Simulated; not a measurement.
# The MXene Hf3N2: bands and core levels, part 3 of 3

Wanted: the XPS lines and the band structure of the MXene Hf3N2.

DFT, PBE, plane-wave PAW, default files, scalar-relativistic (the session's first sound run).

So far, work function, upper face (eV): 4.45 in steps 2, 3, 4 and 5.

### 6. Before relaxation

System of this step: Hf3N2. The cell holds 5 atoms: 3 Hf and 2 N. Its edges and angles: a = 3.250 Å, b = 3.250 Å, c = 19.800 Å, α = 90.0°, β = 90.0°, γ = 120.0°. It derives from Hf3N2. How the cell was made: MXene sheet; termination: bare; lattice typed at the start. Regions: L1, 1 atom (1 Hf); L2, 1 atom (1 N); L3, 1 atom (1 Hf); in, 1 atom (1 N); rest, 1 atom (1 Hf). Vacuum lies along c.

The unrelaxed cell shows how much of the result comes from relaxation.

Input file input.yaml:

```yaml
crystal:
  lattice:
    - [3.25, 0.0, 0.0]
    - [-1.625, 2.8145825623, 0.0]
    - [0.0, 0.0, 19.8]
  atoms:
    - { symbol: Hf, position: [0.333333333, 0.666666667, 0.621212121] }
    - { symbol: "N", position: [0.0, 0.0, 0.560606061] }
    - { symbol: Hf, position: [0.666666667, 0.333333333, 0.5] }
    - { symbol: "N", position: [0.333333333, 0.666666667, 0.439393939] }
    - { symbol: Hf, position: [0.0, 0.0, 0.378787879] }
kpoints:
  mp_grid: { grid: [12, 12, 1] }
scf:
  occupations: { method: fermi_dirac, width: 0.05 }
  n_extra_bands: 8
hamiltonian:
  xc: pbe
  pseudopotentials: { kind: paw }
output:
  forces: true
  write_potential: true
  volumetric_format: []
  efg: { contact_densities: true }
  dos:
    projected: true
    de: 0.05
    e_range: [-30, 12]
    method: { smearing: { sigma: 0.15, scheme: gaussian } }
  eigenstates:
    kpoints:
      - [0.33333333, 0.33333333, 0.0]
      - [0.31666667, 0.31666667, 0.0]
      - [0.3, 0.3, 0.0]
      - [0.28333333, 0.28333333, 0.0]
      - [0.26666667, 0.26666667, 0.0]
      - [0.25, 0.25, 0.0]
      # [... 40 more points ...]
      - [0.36666667, 0.26666667, 0.0]
      - [0.35, 0.3, 0.0]
    e_range: [-8.0, 4.0]
    unfold:
      supercell_matrix: [[1, 0, 0], [0, 1, 0], [0, 0, 1]]
      layers:
        axis: 3
        edges: [0.176768, 0.424242, 0.454546, 0.545454, 0.575758, 0.823232]
```

Command:

```sh
dft run input.yaml --threads 8 --pin off --max-ram 12288MiB --backend cpu --events-out ev --progress --plain --runs-dir out
```

It took 9.7 s on 8 threads of Arm Neoverse N1, shared host; peak memory 0.88 GiB.

This step gave:

```
free energy                                    : -47936.0667 eV
energy at zero smearing                        : -47936.0373 eV
smearing term TS                               : 0.05883 eV
Fermi energy                                   : 5.725 eV
symmetry operations                            : 12
share of occupied states in no projected shell : 0.004 of the occupied states in the window
DOS at the Fermi level                         : 7.004 states/eV/cell
work function, upper face                      : 4.632 eV
work function, lower face                      : 4.632 eV
```

A(k,E), total over k along the path and E. Zero: Fermi level.

Ten even steps from '_' (0.09 eV⁻¹) to '@' (3.56 eV⁻¹), each cell a mean:
```
--====::....--++::::==##%%##++====--::========++==----====--
@@**==------::==**++==**%%**====----****==========++**##%%@@
----==::..::==**%%%%##**==****++**@@##==--............::::--
......--==--==----++**************==::......................
--====------......::====++==++**++==------==**######**++==--
@@##****++====::--====**##**--::....::--**%%**++++******%%@@
++++==----==++##**====--::--==--::::==**==::..__......::--++
::--==**++++++++**##++======++%%##**++::______________..--::
____..::--========--==------======--..________________::..__
____________....______..::....__..::--..____________::..____
____________________________________..--::..____..::..______
________________________________________::--------..________
____________________________________________....____________
________________________..__________________________________
________....::::::::--++**++----::::::......::::..__________
::------======++******==--==++************++++++++==------::
@@@@%%**++++++==--++++--::--++++::....::==****++**%%%%%%@@@@
----++****++======::::--==--::--++====********########**==--
++****++++++==========**##**++====******++++++++++====++**++
++==------==**++====--::::::--========--::..______....::--++
==--------======--....________..::----..______________..--==
__....::....__..::--..______..----::::--::..______..::--..__
```
Columns: k along the path (Å⁻¹) from 0 to 3.05; rows upwards: E (eV) from -7.7 to 2.34.

Peaks of A(k,E) at the labelled points: for each region the eleven nearest the zero at most, each over 6 % of that point's highest, less those above the energy where the solved bands run out; weight and spread sum the levels within three half widths or 0.3 eV, so near peaks share levels. Peaks of the spectral function, the first 40 of 65 rows:

```
point  weight on  E (eV)  A (1/eV)  weight near the peak  rms spread of levels (eV)
    K      total   -7.02     1.921                     1                          0
    K      total   -6.36     3.464                     2                          0
    K      total    -5.2     4.514                     3                      0.061
    K      total   -0.72     2.151                     2                      0.226
    K      total   -0.04     3.974                     3                      0.128
    K      total    1.64     4.128                     3                      0.098
    K        top   -7.02     0.271                 0.146                          0
    K        top   -6.36     0.345                 0.185                          0
    K        top   -5.18     0.912                 0.606                      0.059
    K        top    -0.7     0.865                 0.875                      0.225
    K        top   -0.04     1.609                 1.266                      0.132
    K        top    1.64     1.192                 0.847                      0.096
    K     middle   -7.02     0.432                 0.203                          0
    K     middle   -6.36     1.149                 0.679                          0
    K     middle   -5.18     1.442                 0.924                      0.047
    K     middle   -0.72     0.205                 0.107                      0.103
    K     middle   -0.02     0.433                 0.255                      0.041
    K     middle    1.68     0.968                 0.746                      0.103
    Γ      total   -6.18     3.388                     2                          0
    Γ      total   -5.56     2.002                     1                          0
    Γ      total    -4.4     3.301                     2                          0
    Γ      total   -1.74     1.818                     1                          0
    Γ      total      -1     1.932                     1                          0
    Γ      total   -0.06      3.57                     2                          0
    Γ      total    0.58     2.499                     2                      0.172
    Γ      total     0.9     2.463                     2                      0.172
    Γ      total    1.88     4.312                     5                      0.322
    Γ        top   -6.18       0.4                 0.216                          0
    Γ        top   -5.56     0.518                 0.291                          0
    Γ        top    -4.4     0.593                 0.354                          0
    Γ        top   -1.74      0.75                 0.424                          0
    Γ        top      -1     0.795                 0.437                          0
    Γ        top   -0.06     0.766                 0.404                          0
    Γ        top     0.6     0.642                 0.524                      0.172
    Γ        top     0.9     0.689                 0.524                      0.172
    Γ        top    1.88     1.706                 1.786                      0.305
    Γ     middle   -6.18      1.12                 0.672                          0
    Γ     middle   -5.58     0.565                 0.281                          0
    Γ     middle    -4.4     0.465                 0.272                          0
    Γ     middle   -1.74     0.152                 0.071                          0
```

This run's widths, added to any smearing of the DOS itself: Gaussian 0.3 eV, Lorentzian 0.1 eV. Intensity against binding energy, zero at the Fermi level; values in % of the maximum within 13 eV:

| binding energy (eV) | 21.2 eV | 150 eV | 250 eV | 1486.7 eV | 9251.7 eV |
| --- | --- | --- | --- | --- | --- |
| -1 | 0.771 | 0.00890 | 0.00652 | 0.0129 | 0.0911 |
| 0 | 48.2 | 0.165 | 0.0488 | 0.478 | 5.14 |
| 1 | 43.0 | 0.198 | 0.0704 | 0.472 | 6.52 |
| 2 | 24.4 | 0.0763 | 0.0270 | 0.256 | 2.55 |
| 3 | 8.19 | 0.0341 | 0.0168 | 0.0908 | 0.795 |
| 4 | 3.86 | 0.0530 | 0.0247 | 0.0306 | 0.162 |
| 5 | 97.5 | 1.03 | 0.282 | 0.379 | 3.20 |
| 6 | 87.3 | 0.888 | 0.248 | 0.381 | 3.63 |
| 7 | 25.4 | 0.300 | 0.110 | 0.156 | 1.42 |
| 8 | 16.9 | 0.211 | 0.0964 | 0.143 | 1.14 |
| 9 | 0.628 | 0.0972 | 0.0926 | 0.0942 | 0.127 |
| 10 | 0.289 | 0.191 | 0.189 | 0.191 | 0.207 |
| 11 | 0.177 | 0.616 | 0.616 | 0.620 | 0.633 |
| 12 | - | 38.9 | 39.4 | 39.9 | 40.1 |
| 13 | - | 3.42 | 3.41 | 3.40 | 3.41 |
| 14 | - | 0.378 | 0.371 | 0.370 | 0.399 |
| 15 | - | 0.280 | 0.204 | 0.189 | 0.461 |
| 16 | - | 1.74 | 0.806 | 0.682 | 4.77 |
| 17 | - | 0.181 | 0.104 | 0.0873 | 0.581 |
| 18 | - | 0.0394 | 0.0345 | 0.0339 | 0.0576 |

Maxima picked by a test of local sharpness, so broad peaks and shoulders can be missing; peaks within 0.45 eV of a curve's cut are left out. Valence peaks, by row:

| photon energy (eV) | binding energy (eV) | height (% of the maximum within 13 eV) | main shell | its share (%) |
| --- | --- | --- | --- | --- |
| 21.2 | 7.3 | 38.78 | N 2p | 64.51 |
| 21.2 | 6.05 | 87.49 | N 2p | 67.95 |
| 21.2 | 5.45 | 97.17 | N 2p | 70.24 |
| 21.2 | 4.9 | 100 | N 2p | 71.51 |
| 21.2 | 2.55 | 17.83 | Hf 5d | 93.93 |
| 21.2 | 1.95 | 25.16 | Hf 5d | 93.72 |
| 21.2 | 0.95 | 44.05 | Hf 5d | 89.86 |
| 21.2 | 0.15 | 66.44 | Hf 5d | 90.4 |
| 150 | 12.35 | 100 | Hf 4f | 99.91 |
| 250 | 12.35 | 100 | Hf 4f | 99.97 |
| 1487 | 12.35 | 100 | Hf 4f | 99.97 |
| 9252 | 15.7 | 5.692 | N 2s | 50.61 |
| 9252 | 12.35 | 100 | Hf 4f | 99.7 |
| 9252 | 0.95 | 6.68 | Hf 5d | 59.23 |
| 9252 | 0.2 | 7.47 | Hf 5d | 80.31 |

From the Fermi level. The planar mean, electrostatic potential by z:

```csv
z (Å),"planar mean, electrostatic potential (eV)"
0.0,4.63
0.5,4.63
1.0,4.63
1.5,4.63
2.0,4.63
2.5,4.63
3.0,4.63
3.5,4.63
4.0,4.61
4.5,4.56
5.0,4.39
5.5,3.85
6.0,2.35
6.5,-1.67
7.0,-9.91
7.5,-13.5
8.0,-11.1
8.5,-10.2
9.0,-10.1
9.5,-12.3
10.0,-13.8
10.5,-10.7
11.0,-10.5
11.5,-9.90
12.0,-12.6
12.5,-12.9
13.0,-6.48
13.5,0.436
14.0,3.13
14.5,4.14
15.0,4.48
15.5,4.58
16.0,4.62
16.5,4.63
17.0,4.63
17.5,4.63
18.0,4.63
18.5,4.63
19.0,4.63
19.5,4.63
```

Spectra as before, but with a recipe of its own (widths, and in some runs the light), which changes peak heights and what is resolved: Gaussian 0.3 eV, Lorentzian 0.1 eV plus 0 times the binding energy, linear light, analyser at 10°, emission 0° from the normal, Fermi edge at 77 K; some photon energies differ too.

Levels are drawn here with a half width of 0.2 eV, so heights of A(k,E) don't compare between steps with other widths.

The two runs compared:

```
                               quantity  this run  base run  difference
         work function, upper face (eV)    4.6318     4.447       0.185
         work function, lower face (eV)    4.6318     4.447       0.185
DOS at the Fermi level (states/eV/cell)    7.0038    5.8845        1.12
```

The two runs differ clearly in the work function, upper face: 4.63 eV against 4.45 eV.

### 7. Maps in the surface zone

Analysers record intensity over the zone at fixed energy, so the same weights are taken on a square grid of wave vectors.

Input file input.yaml:

```yaml
crystal:
  lattice:
    - [3.15951903, 0.0, 0.0]
    - [-1.579759515, 2.7362237437, 0.0]
    - [0.0, 0.0, 19.8]
  atoms:
    - { symbol: Hf, position: [0.3333333333, 0.6666666667, 0.6344666551] }
    - { symbol: "N", position: [0.0, 0.0, 0.5656472633] }
    - { symbol: Hf, position: [0.6666666667, 0.3333333333, 0.5] }
    - { symbol: "N", position: [0.3333333333, 0.6666666667, 0.4343527367] }
    - { symbol: Hf, position: [0.0, 0.0, 0.3655333449] }
kpoints:
  mp_grid: { grid: [12, 12, 1] }
scf:
  occupations: { method: fermi_dirac, width: 0.05 }
  n_extra_bands: 6
hamiltonian:
  xc: pbe
  pseudopotentials: { kind: paw }
output:
  forces: true
  write_potential: true
  volumetric_format: []
  eigenstates:
    kpoints:
      - [0.3040513, -0.2547349, 0.0]
      - [0.3620471, -0.2837327, 0.0]
      - [0.4200428, -0.3127306, 0.0]
      - [0.4780385, -0.3417285, 0.0]
      - [-0.4639658, -0.3707263, 0.0]
      - [-0.40597, -0.3997242, 0.0]
      # [... 161 more points ...]
      - [-0.0579957, 0.0289979, 0.0]
      - [0.0, 0.0, 0.0]
    e_range: [-3.0, 1.5]
    unfold:
      supercell_matrix: [[1, 0, 0], [0, 1, 0], [0, 0, 1]]
      layers:
        axis: 3
        edges: [0.163513, 0.417147, 0.448386, 0.551614, 0.582852, 0.836486]
```

The job ended after 16 s (8 threads; peak memory 1.1 GiB; 2 min of CPU time).

Numbers from this step:

```yaml
free_energy: -47936.4886 eV
energy_at_zero_smearing: -47936.4637 eV
smearing_term_ts: 0.04988 eV
fermi_energy: 6.412 eV
work_function_upper_face: 4.447 eV
work_function_lower_face: 4.447 eV
```

A(k, E = +0.00 eV), top over kx and ky. Zero: Fermi level; centre [0, 0, 0]; axes [1, 0, 0], [0, 1, 0].

Ten even steps from '_' (0.07 eV⁻¹) to '@' (4.96 eV⁻¹):
```
==__..%%____..%%##**##**++**##**##%%..____%%..__==
++==++++++..::++::..__________..::++::..++++++==++
__++::++@@++--::__________________::--++@@++::++__
++==++++**..::**::______________::**::..**++++==++
++__..##____..####**##########**####..____##..__++
____::..____..**==++..______..++==**..____..::____
____##______%%++------..__..------++%%______##____
__++______..::..==::--..__..--::==..::..______++__
++==______##____==::..______..::==____##______==++
**..____--..__....______________....__..--____..**
##____..##__..==__________________==..__##..____##
**....%%++++====______++..++______====++++%%....**
::--==**==::==__--__....__....__--__==::==**==--::
**....%%++++====______++..++______====++++%%....**
##____..##__..==__________________==..__##..____##
**..____--..__....______________....__..--____..**
++==______##____==::..______..::==____##______==++
__++______..::..==::--..__..--::==..::..______++__
____##______%%++------..__..------++%%______##____
____::..____..**==++..______..++==**..____..::____
++__..##____..####**##########**####..____##..__++
++==++++**..::**::______________::**::..**++++==++
__++::++@@++--::__________________::--++@@++::++__
++==++++++..::++::..__________..::++::..++++++==++
==__..%%____..%%##**##**++**##**##%%..____%%..__==
```
Columns: kx (Å⁻¹) from -1.38 to 1.38; rows upwards: ky (Å⁻¹) from -1.38 to 1.38.

A(k, E = -0.50 eV), top over kx and ky. Zero: Fermi level; centre [0, 0, 0]; axes [1, 0, 0], [0, 1, 0].

Values in eV⁻¹, 12 rows by 16 columns, each cell a mean:
```
0.42 1.86 1.15 0.35 0.91 1.18 0.78 1.73 1.73 0.78 1.18 0.91 0.35 1.15 1.86 0.42
0.46 1.32 1.52 0.91 1.16 0.38 0.64 1.98 1.98 0.64 0.38 1.16 0.91 1.52 1.32 0.46
0.95 1.89 0.96 0.48 0.93 0.96 0.95 2.07 2.07 0.95 0.96 0.93 0.48 0.96 1.89 0.95
1.65 1.89 1.93 1.71 1.40 0.68 0.65 0.19 0.19 0.65 0.68 1.40 1.71 1.93 1.89 1.65
1.02 0.73 1.36 1.71 1.31 0.32 0.55 0.55 0.55 0.55 0.32 1.31 1.71 1.36 0.73 1.02
0.48 0.65 0.79 1.27 0.34 0.42 0.50 0.08 0.08 0.50 0.42 0.34 1.27 0.79 0.65 0.48
0.48 0.65 0.79 1.27 0.34 0.42 0.50 0.08 0.08 0.50 0.42 0.34 1.27 0.79 0.65 0.48
1.02 0.73 1.36 1.71 1.31 0.32 0.55 0.55 0.55 0.55 0.32 1.31 1.71 1.36 0.73 1.02
1.65 1.89 1.93 1.71 1.40 0.68 0.65 0.19 0.19 0.65 0.68 1.40 1.71 1.93 1.89 1.65
0.95 1.89 0.96 0.48 0.93 0.96 0.95 2.07 2.07 0.95 0.96 0.93 0.48 0.96 1.89 0.95
0.46 1.32 1.52 0.91 1.16 0.38 0.64 1.98 1.98 0.64 0.38 1.16 0.91 1.52 1.32 0.46
0.42 1.86 1.15 0.35 0.91 1.18 0.78 1.73 1.73 0.78 1.18 0.91 0.35 1.15 1.86 0.42
```
Columns: kx (Å⁻¹) from -1.38 to 1.38; rows upwards: ky (Å⁻¹) from -1.38 to 1.38.

Levels are drawn here with a half width of 0.05 eV, so heights of A(k,E) don't compare between steps with other widths.

In the map at +0.00 eV the intensity peaks 1.48 Å⁻¹ from the map's centre (the map runs past the first zone), and 41 % of the points pass 30 % of that peak; the grid step of 0.12 Å⁻¹ is coarse against sharp contours.

### 8. Spin texture

This step: DFT, PBE, plane-wave PAW, default files, with spin-orbit coupling.

Spinor states on a small grid round the zone centre. With an inversion centre and no moments every level is a pair of opposite spins, so no net spin is expected.

Input file input.yaml:

```yaml
crystal:
  lattice:
    - [3.15951903, 0.0, 0.0]
    - [-1.579759515, 2.7362237437, 0.0]
    - [0.0, 0.0, 19.8]
  atoms:
    - { symbol: Hf, position: [0.3333333333, 0.6666666667, 0.6344666551] }
    - { symbol: "N", position: [0.0, 0.0, 0.5656472633] }
    - { symbol: Hf, position: [0.6666666667, 0.3333333333, 0.5] }
    - { symbol: "N", position: [0.3333333333, 0.6666666667, 0.4343527367] }
    - { symbol: Hf, position: [0.0, 0.0, 0.3655333449] }
kpoints:
  mp_grid: { grid: [12, 12, 1] }
  band_path:
    path:
      - [-0.2011412, -0.0736228, 0.0]
      - [-0.1508559, -0.0987655, 0.0]
      - [-0.1005706, -0.1239081, 0.0]
      - [-0.0502853, -0.1490508, 0.0]
      - [0.0, -0.1741934, 0.0]
      - [0.0502853, -0.1993361, 0.0]
      # [... 73 more points ...]
      - [0.1508559, 0.0987655, 0.0]
      - [0.2011412, 0.0736228, 0.0]
    npoints: 1
scf:
  occupations: { method: fermi_dirac, width: 0.05 }
  n_extra_bands: 16
hamiltonian:
  xc: pbe
  pseudopotentials: { kind: paw_fr }
output:
  forces: true
  write_potential: true
  volumetric_format: []
  fatbands: true
magnetization:
  noncollinear: true
  spin_orbit: true
```

Wall time 2.6 min (8 threads); peak memory 2.7 GiB.

This step gave:

| Quantity | Value |
| --- | --- |
| free energy | -47992.3835 eV |
| energy at zero smearing | -47992.3589 eV |
| smearing term TS | 0.04921 eV |
| Fermi energy | 6.405 eV |
| work function, upper face | 4.453 eV |
| work function, lower face | 4.453 eV |

The spin that the program lists for each member of a degenerate pair is arbitrary, and the pair's sum vanishes, so no texture is drawn.

### 9. Outcome

- work function: 4.45 eV
- Hf 5d centre of the filled part above −10 eV, from the plotted curve, layer 1: -2.29 eV
- Hf 5d centre of the filled part above −10 eV, from the plotted curve, layer 3: -4.33 eV
- Hf core shifts among the listed atoms, from the last listed one: -0.53 to +0.00 eV

**Reading.** The Fermi level of the MXene Hf3N2 lies 4.45 eV below the vacuum. Core shifts: Hf -0.53 to +0.00 eV. Among the sites run, the most bound Hf 4f level is that of Hf9 (layer 3), bonded to 6 N; the least bound, 0.53 eV shallower, that of Hf1 (layer 1), bonded to 3 N. That is the order that electronegative neighbours give as a rule, though screening of the hole enters too. At 21.2 eV the valence spectrum has its highest listed peaks within 10.8 eV at 0.5 eV (Hf 5d), 1.6 eV (Hf 5d), 5.1 eV (N 2p), 6.0 eV (N 2p) and 7.0 eV (N 2p). At 1486.7 eV the valence spectrum has its highest listed peak within 13 eV at 12.2 eV (Hf 4f). The shell named is the one with most of the intensity, cross sections included, not always the one with most states there. With spin-orbit coupling on, the work function stays within 0.02 eV. With the starting cell and positions, the work function moves from 4.45 to 4.63 eV. Semilocal functionals put filled localised shells such as Hf 4f too near the top of the filled states. Small or evenly spaced maxima in the DOS and spectra can be ripples of the k-mesh.

[Logs are printed without paths, hosts, clocks, repeated set-up lines and the standing remarks that a program may print on its own settings, such as how far it seeks lower states.]

[Hosts, paths, dates, database ids (printed as entryN), source tags and the programs' standing remarks are cut or masked in the printed files.]

[Maps of the electrostatic potential energy from the program leave out the sawtooth potential of an applied field or a dipole correction, so their vacuum need not be flat; work functions include it.]
